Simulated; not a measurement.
# Which site? Al in place of Ga in random wurtzite alloy of AlN and GaN (72 atoms)

At which site of random wurtzite alloy of AlN and GaN (72 atoms) does Al in place of Ga cost least, and what about the site decides it?

Calculated with an electronic-structure code; Kohn-Sham DFT, PBE, PAW (set soft_2), plane waves.

**1. The starting structure**

The cell holds 72 atoms: 27 Ga, 36 N and 9 Al. Its edges and angles: a = 9.509 Å, b = 9.509 Å, c = 10.268 Å, α = 90.0°, β = 90.0°, γ = 120.0°. It derives from AlN and GaN. Wurtzite AlN, 3 x 3 x 2 conventional cells, 27 of 36 Al sites given to Ga at random (x = 0.750), lattice by Vegard's rule (a = 3.17 Å, c = 5.134 Å); not relaxed, displaced by a Gaussian of 0.02 Å.

As a file:

```xyz
72
Lattice="9.5094 0.0000 0.0000 -4.7547 8.2354 0.0000 0.0000 0.0000 10.2684" Properties=species:S:1:pos:R:3 pbc="T T T"
Ga    0.0067    0.0173    0.0108
N    -0.0149    1.8536    0.6291
Al   -0.0002    1.8296    2.5480
N     9.4713    0.0129    3.1806
Ga    0.0060    0.0132    5.1253
N    -0.0259    1.8483    5.7636
Al   -0.0129    1.8443    7.6732
N     0.0059    0.0386    8.3169
Ga    7.9039    2.7701    0.0045
N    -1.6292    4.5484    0.6272
Ga   -1.6031    4.5677    2.5519
N     7.9074    2.7552    3.1999
Ga   -1.5893    2.7814    5.0982
N    -1.5891    4.5688    5.7709
Al   -1.6094    4.5471    7.7006
N     7.9123    2.7585    8.3194
Ga    6.3123    5.4764   10.2414
N    -3.1663    7.3096    0.6079
Al   -3.1890    7.3239    2.6058
N     6.3191    5.4732    3.1856
Ga    6.2958    5.4677    5.1604
N    -3.1655    7.3186    5.7817
Ga   -3.1434    7.3303    7.6920
N    -3.1708    5.5203    8.2974
Al    3.2015    0.0086    0.0056
N     3.1929    1.8342    0.6192
Al    3.1681    1.8697    2.5486
N    -1.6046    8.2257    3.2108
Ga   -1.5727    8.2195    5.1550
N     3.1872    1.8066    5.7401
Ga    3.1788    1.8283    7.6915
N     3.1548    0.0002    8.3474
Ga    1.6205    2.7390   10.2623
N     1.5840    4.5974    0.6392
Al    1.5956    4.5487    2.5578
N     1.5786    2.7738    3.2223
Ga    1.6038    2.7637    5.1562
N     1.6042    4.6294    5.7560
Ga    1.6247    4.6081    7.7204
N     1.5955    2.7645    8.2957
Ga   -0.0346    5.4881   10.2568
N    -0.0010    7.3198    0.6751
Ga   -0.0135    7.2979    2.5678
N    -0.0142    5.4890    3.1871
Al   -0.0045    5.4812    5.1369
N    -0.0305    7.3149    5.7751
Ga    0.0066    7.3428    7.6892
N     0.0200    5.5151    8.3187
Ga    6.3587    0.0281    0.0183
N     6.3532    1.8542    0.5930
Ga    6.3536    1.8318    2.5502
N     1.6092    8.2202    3.2112
Ga    6.3329    0.0311    5.1609
N     6.2989    1.8596    5.7857
Ga    6.3915    1.8165    7.7370
N     6.3405    0.0287    8.3286
Ga    4.7472    2.7427   10.2506
N     4.7449    4.5765    0.6490
Al    4.7369    4.5583    2.5584
N     4.7679    2.7391    3.1794
Ga    4.7426    2.7394    5.1019
N     4.7586    4.5967    5.7679
Ga    4.7368    4.5696    7.6898
N     4.7450    2.7306    8.3414
Ga    3.1599    5.4888    0.0161
N     3.1727    7.3797    0.6229
Ga    3.1675    7.3004    2.5611
N     3.1886    5.4819    3.1902
Ga    3.1979    5.4431    5.1633
N     3.1953    7.3138    5.7213
Ga    3.1605    7.3266    7.6886
N     3.1512    5.4822    8.3271
```

Limits known from the start: Sampling is at Γ alone, for a cell whose shortest periodic width is 8 Å.

**2. Single point at the start**

The forces at the start show how far the geometry lies from a minimum of this functional.

The input, input.yaml:

```yaml
crystal:
  lattice:
    - [9.5094, 0.0, 0.0]
    - [-4.7547, 8.23538, 0.0]
    - [0.0, 0.0, 10.2684]
  atoms:
    - { symbol: Ga, position: [0.00175, 0.0021, 0.00105] }
    - { symbol: "N", position: [0.11097, 0.22508, 0.06127] }
    - { symbol: Al, position: [0.11106, 0.22216, 0.24814] }
    - { symbol: "N", position: [0.99678, 0.00157, 0.30975] }
    - { symbol: Ga, position: [0.00143, 0.0016, 0.49913] }
    - { symbol: "N", position: [0.1095, 0.22444, 0.56129] }
    - { symbol: Al, position: [0.11062, 0.22395, 0.74726] }
    - { symbol: "N", position: [0.00297, 0.00469, 0.80995] }
    - { symbol: Ga, position: [0.99935, 0.33636, 0.00044] }
    - { symbol: "N", position: [0.10482, 0.5523, 0.06108] }
    - { symbol: Ga, position: [0.10874, 0.55464, 0.24852] }
    - { symbol: "N", position: [0.99882, 0.33456, 0.31163] }
    - { symbol: Ga, position: [0.00174, 0.33774, 0.49649] }
    - { symbol: "N", position: [0.11028, 0.55478, 0.56201] }
    - { symbol: Al, position: [0.10683, 0.55214, 0.74993] }
    - { symbol: "N", position: [0.99953, 0.33496, 0.81019] }
    - { symbol: Ga, position: [0.99629, 0.66498, 0.99737] }
    - { symbol: "N", position: [0.11083, 0.88759, 0.0592] }
    - { symbol: Al, position: [0.10931, 0.88932, 0.25377] }
    - { symbol: "N", position: [0.99681, 0.6646, 0.31023] }
    - { symbol: Ga, position: [0.99403, 0.66393, 0.50255] }
    - { symbol: "N", position: [0.11146, 0.88868, 0.56306] }
    - { symbol: Ga, position: [0.11449, 0.8901, 0.74909] }
    - { symbol: "N", position: [0.00172, 0.67031, 0.80805] }
    - { symbol: Al, position: [0.33719, 0.00105, 0.00055] }
    - { symbol: "N", position: [0.44712, 0.22272, 0.0603] }
    - { symbol: Al, position: [0.44667, 0.22703, 0.2482] }
    - { symbol: "N", position: [0.33068, 0.99883, 0.31269] }
    - { symbol: Ga, position: [0.33365, 0.99807, 0.50203] }
    - { symbol: "N", position: [0.44485, 0.21937, 0.55901] }
    - { symbol: Ga, position: [0.44529, 0.22201, 0.74905] }
    - { symbol: "N", position: [0.33177, 2.0e-05, 0.81292] }
    - { symbol: Ga, position: [0.33671, 0.33259, 0.99941] }
    - { symbol: "N", position: [0.4457, 0.55825, 0.06225] }
    - { symbol: Al, position: [0.44396, 0.55234, 0.24909] }
    - { symbol: "N", position: [0.33441, 0.33681, 0.31381] }
    - { symbol: Ga, position: [0.33645, 0.33559, 0.50214] }
    - { symbol: "N", position: [0.44977, 0.56214, 0.56055] }
    - { symbol: Ga, position: [0.45063, 0.55955, 0.75186] }
    - { symbol: "N", position: [0.33563, 0.33569, 0.80789] }
    - { symbol: Ga, position: [0.32957, 0.66641, 0.99887] }
    - { symbol: "N", position: [0.4443, 0.88882, 0.06575] }
    - { symbol: Ga, position: [0.44167, 0.88617, 0.25007] }
    - { symbol: "N", position: [0.33177, 0.66652, 0.31038] }
    - { symbol: Al, position: [0.33231, 0.66557, 0.50026] }
    - { symbol: "N", position: [0.44091, 0.88823, 0.56241] }
    - { symbol: Ga, position: [0.4465, 0.89162, 0.74882] }
    - { symbol: "N", position: [0.33694, 0.66968, 0.81013] }
    - { symbol: Ga, position: [0.67038, 0.00341, 0.00178] }
    - { symbol: "N", position: [0.78067, 0.22515, 0.05775] }
    - { symbol: Ga, position: [0.77935, 0.22243, 0.24835] }
    - { symbol: "N", position: [0.6683, 0.99816, 0.31273] }
    - { symbol: Ga, position: [0.66785, 0.00378, 0.5026] }
    - { symbol: "N", position: [0.77529, 0.22581, 0.56345] }
    - { symbol: Ga, position: [0.78241, 0.22057, 0.75348] }
    - { symbol: "N", position: [0.66851, 0.00349, 0.81109] }
    - { symbol: Ga, position: [0.66573, 0.33304, 0.99827] }
    - { symbol: "N", position: [0.77682, 0.55571, 0.0632] }
    - { symbol: Al, position: [0.77488, 0.5535, 0.24915] }
    - { symbol: "N", position: [0.66769, 0.3326, 0.30963] }
    - { symbol: Ga, position: [0.66505, 0.33264, 0.49685] }
    - { symbol: "N", position: [0.77949, 0.55817, 0.56171] }
    - { symbol: Ga, position: [0.77556, 0.55488, 0.74888] }
    - { symbol: "N", position: [0.66477, 0.33157, 0.81234] }
    - { symbol: Ga, position: [0.66554, 0.66649, 0.00157] }
    - { symbol: "N", position: [0.78169, 0.8961, 0.06066] }
    - { symbol: Ga, position: [0.77633, 0.88647, 0.24942] }
    - { symbol: "N", position: [0.66814, 0.66565, 0.31068] }
    - { symbol: Ga, position: [0.66676, 0.66094, 0.50283] }
    - { symbol: "N", position: [0.78006, 0.88809, 0.55718] }
    - { symbol: Ga, position: [0.77718, 0.88965, 0.74876] }
    - { symbol: "N", position: [0.66422, 0.66569, 0.81094] }
kpoints:
  mp_grid: { grid: [1, 1, 1] }
hamiltonian:
  xc: pbe
scf:
  occupations: { method: fixed }
output:
  forces: true
```

Launch:

```sh
$ dft run input.yaml --threads 4 --pin off --max-ram 8192MiB --backend cpu --events-out ev --progress --plain --runs-dir out
```

Numbers of over 12 decimals in the logs are rounded to 6 here.

The log of the run:

```text
[...]
Pseudopotentials: kind: paw
Pseudopotential: Ga, paw, valence charge 13, recommended cutoff 420 eV (normal), Ga.paw
Pseudopotential: N, paw, valence charge 5, recommended cutoff 420 eV (normal), N.paw
Pseudopotential: Al, paw, valence charge 3, recommended cutoff 420 eV (normal), Al.paw
[... 5 lines on functional and potentials left out ...]
Crystal: 72 atoms, lattice volume = 804.155 Å³
Basis set: ecut = 420 eV, 15743 PW (Γ), exchange–correlation on 128×128×144 points (8 copies of the dense FFT grid, shifted against one another)
Bands: 351, of which v1, the nominal top of the filled ones, is band 279 counted from 1 (278 counted from 0)
Symmetry: 1 space group operations
Space group: P1 (ITA 1), of the structure as read, at distance tolerance 9.3e-5 Å
k-points: 1
[... 7 lines on functional and potentials left out ...]
Initial density: superposition of atomic densities (neutral atoms: chi_scale 0, normalization atom), corrected by the library's trained network
Initial wavefunctions: pseudopotential atomic-orbital guess
[...]
SCF iter   1: F=—  HF=-120845.105132 eV  |F-HF|=—  |Δ(HF+E_count)|=         —  Δρ=5.32e-3  dr2=2.19e-1  ethr=1.77e-3  ⟨swp⟩=5.0  Hψ=1006  notcnv=0  defer=69
preconditioner: auto → Resta (q_TF=auto, 2.567 Å⁻¹)  ε∞=4.7  [insulator: Δε(μ)=2.408 eV  Ē_g=16.162 eV  n_scr=224 (ndim 8)  ℏωp=30.9 eV  f_vac=0.000  ε∞_Penn≈4.7]
[...]
SCF iter   7: F=—  HF=-120845.066199 eV  |F-HF|=—  |Δ(HF+E_count)|=   3.77e-6  Δρ=1.44e-5  dr2=1.49e-6  ethr=1.97e-9  ⟨swp⟩=2.0  Hψ=564  notcnv=0  defer=67
SCF iter   8: F=-120845.066200 eV  HF=-120845.066200 eV  |F-HF|=4.49e-8  |Δ(HF+E_count)|=   4.97e-7  Δρ=3.17e-6  dr2=8.53e-8  ethr=1.79e-11  ⟨swp⟩=2.0  Hψ=1198  notcnv=0
SCF 1 converged in 8 iterations: F = -120845.066200 eV  dr2 = 8.53e-8
[...]
SCF converged after 8 iterations
Free energy (F): -120845.066200 eV
Harris-Foulkes:  -120845.066200 eV  (|F-HF|=4.49e-8)
Internal energy: -120845.066200 eV  (E = F + TS)
E sigma→0 (E₀):  -120845.066200 eV
Fermi energy:    9.218070 eV
--- Per-component energies (eV) ---
[...]
Σ components = -120845.066200   (vs F -120845.066200, Δ=0.00e0)
--- Forces (eV/Å), atoms counted from 1 ---
  atom   1  Ga     0.28380956    -0.01433184    -0.43539991
  atom   2  N      0.45140670     0.15254626     0.84698418
  atom   3  Al    -0.15190888     0.18164952     0.49368134
  atom   4  N      1.39929849     0.50713731    -0.55162911
[...]
atom  72  N      0.88358208     0.64030317     0.39155479
  max |Σ_I F_I| component: 2.00e-4 eV/Å
```

Run time: 6.9 s. Hardware: 4 threads of Arm Neoverse V2, shared host; peak memory 1 GiB.

The r.m.s. force at the start is 0.55 eV/Å.

**3. Relaxation**

With the cell held, the atoms are moved downhill towards a nearby minimum.

The input, input.yaml:

```yaml
crystal:
  lattice:
    - [9.5094, 0.0, 0.0]
    - [-4.7547, 8.23538, 0.0]
    - [0.0, 0.0, 10.2684]
  atoms:
    [... the 72 atom lines of step 2 ...]
kpoints:
  mp_grid: { grid: [1, 1, 1] }
hamiltonian:
  xc: pbe
scf:
  occupations: { method: fixed }
output:
  forces: true
relax:
  f_tol: 0.05
  max_steps: 120
```

The log of the run:

```text
[...]
Crystal: 72 atoms, lattice volume = 804.155 Å³
Basis set: ecut = 420 eV, 15743 PW (Γ), exchange–correlation on 128×128×144 points (8 copies of the dense FFT grid, shifted against one another)
Bands: 351, of which v1, the nominal top of the filled ones, is band 279 counted from 1 (278 counted from 0)
Symmetry: 1 space group operations
[...]
k-points: 1
[...]
SCF iter   1: F=—  HF=-120845.105132 eV  |F-HF|=—  |Δ(HF+E_count)|=         —  Δρ=5.32e-3  dr2=2.19e-1  ethr=1.77e-3  ⟨swp⟩=5.0  Hψ=1006  notcnv=0  defer=69
[...]
SCF iter   5: F=—  HF=-120845.066142 eV  |F-HF|=—  |Δ(HF+E_count)|=   7.51e-5  Δρ=1.17e-4  dr2=8.42e-5  ethr=8.18e-8  ⟨swp⟩=2.0  Hψ=563  notcnv=0  defer=70
SCF iter   6: F=-120845.066194 eV  HF=-120845.066195 eV  |F-HF|=1.26e-6  |Δ(HF+E_count)|=   5.32e-5  Δρ=3.47e-5  dr2=1.09e-5  ethr=1.12e-8  ⟨swp⟩=4.0  Hψ=920  notcnv=0
SCF 1 converged in 6 iterations: F = -120845.066194 eV  dr2 = 1.09e-5
[...]
relax step   1: F+E_penalty+E_count = -120845.06619419 eV  Δ(F+E_penalty+E_count) = +0.000e0 eV  max|allowed force component| = 1.481e0 eV/Å  Δτ_max = 0.0000 Å  (6 SCF iters, dr2 threshold 6.25e-5 eV, accepted)
[...]
relax step   2: F+E_penalty+E_count = -120846.25494485 eV  Δ(F+E_penalty+E_count) = -1.189e0 eV  max|allowed force component| = 7.594e-1 eV/Å  Δτ_max = 0.0561 Å  (6 SCF iters, dr2 threshold 1.00e-4 eV, accepted)
[...]
relax step   3: F+E_penalty+E_count = -120846.59988255 eV  Δ(F+E_penalty+E_count) = -3.449e-1 eV  max|allowed force component| = 3.357e-2 eV/Å  Δτ_max = 0.0399 Å  (6 SCF iters, dr2 threshold 3.60e-5 eV, accepted)
[...]
relax step   4: F+E_penalty+E_count = -120846.59988372 eV  Δ(F+E_penalty+E_count) = -1.166e-6 eV  max|allowed force component| = 3.356e-2 eV/Å  Δτ_max = 0.0000 Å  (4 SCF iters, accepted)
SCF converged after 4 iterations
Free energy (F): -120846.599884 eV
[...]
Internal energy: -120846.599884 eV  (E = F + TS)
E sigma→0 (E₀):  -120846.599884 eV
Fermi energy:    9.170394 eV
[...]
Σ components = -120846.599884   (vs F -120846.599884, Δ=0.00e0)
--- Forces (eV/Å), atoms counted from 1 ---
  atom   1  Ga     0.00732739     0.02459904     0.01781800
  atom   2  N     -0.02793180    -0.01124284    -0.02127478
  atom   3  Al    -0.00263037     0.00548001    -0.00861031
  atom   4  N     -0.01597036    -0.00604452     0.01371900
[...]
atom  72  N     -0.00080792     0.00117294     0.00030487
  max |Σ_I F_I| component: 2.85e-4 eV/Å
--- Relaxed structure (4 steps of the walk, 4 accepted, 0 SCFs on fresh bases) ---
  F+E_penalty+E_count = -120846.59988372 eV   max|allowed force component| = 3.356e-2 eV/Å
  atoms:
    - { symbol: Ga, position: [0.0022194, 0.00153168, 0.000880135] }
    - { symbol: N, position: [0.110944, 0.223170, 0.066932] }
    - { symbol: Al, position: [0.112798, 0.223001, 0.250884] }
    - { symbol: N, position: [1.006356, 0.00365988, 0.307214] }
[...]
- { symbol: N, position: [0.665823, 0.666531, 0.811697] }
```

Wall time 21 s (4 threads); peak memory 1 GiB; 70 s of CPU time.

The relaxation converged after 4 steps, 1.53 eV below its start, with a largest force component of 0.034 eV/Å.

(Continued in part 2 of 2.)

[Logs are printed without paths, hosts, clocks, repeated set-up lines and the standing remarks that a program may print on its own settings, such as how far it seeks lower states.]

[Hosts, paths, dates, database ids (printed as entryN), source tags and the programs' standing remarks are cut or masked in the printed files.]
